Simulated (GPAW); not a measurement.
Records of electronic-structure calculations.

**Work function of 1T-ZnCl2 monolayer at several levels**

The cell holds 3 atoms: 2 Cl and 1 Zn. Its edges and angles: a = 3.596 Å, b = 3.596 Å, c = 18.736 Å, α = 90.0°, β = 90.0°, γ = 120.0°. Vacuum lies along c.

| Quantity | Value |
| --- | --- |
| method | GPAW, PAW setups; slab in vacuum (and 2 further levels or steps) |
| program | GPAW 26.7.0 |
| settings of one run | mode pw, cutoff 400 eV, PBE, k mesh (12, 12), fermi-dirac smearing, smearing width 0.05 eV, nbands 160, dipole on, probe 5.8 Å, vac 8 Å |
| cost | 10 runs, 9.1 min in all on 1 thread of Intel Xeon Platinum 8559C (Emerald Rapids), shared host (the runs of this entry) |
| notes | Work functions of a gapped slab move with the place of the Fermi level in the gap; over the runs without a planted fault the highest filled level on the mesh lies 7.81 (revPBE) to 8.31 eV (vdW-DF2) under the upper vacuum level. The layer’s cell and atoms come from the relaxation; spin-orbit coupling and temperature are left out. |
| work function, both faces (Fermi level placed in the gap by the smearing) | 5.26 eV |
| ionisation energy from the upper face (highest filled level on the mesh) | 7.88 eV |
| electron affinity from the upper face (lowest empty Kohn-Sham level on the mesh) | 3.40 eV |
| dipole along the normal | -1.8e-5 e Å, near the numerical noise |

With plane waves and PBE the ionisation energy from the upper face is 7.88 eV and the Kohn-Sham electron affinity 3.40 eV. The levels nearest the Fermi level on the mesh lie 4.48 eV apart, so the slab is gapped there: the smearing puts the Fermi level inside the gap, and from either face the ionisation energy is the work function plus 2.6 eV. Both are Kohn-Sham levels on the mesh, and semilocal gaps are too small, so the affinity tends to come out too large and the ionisation energy too small.

[Hosts, paths, dates, database ids (printed as entryN), source tags and the programs' standing remarks are cut or masked in the printed files.]
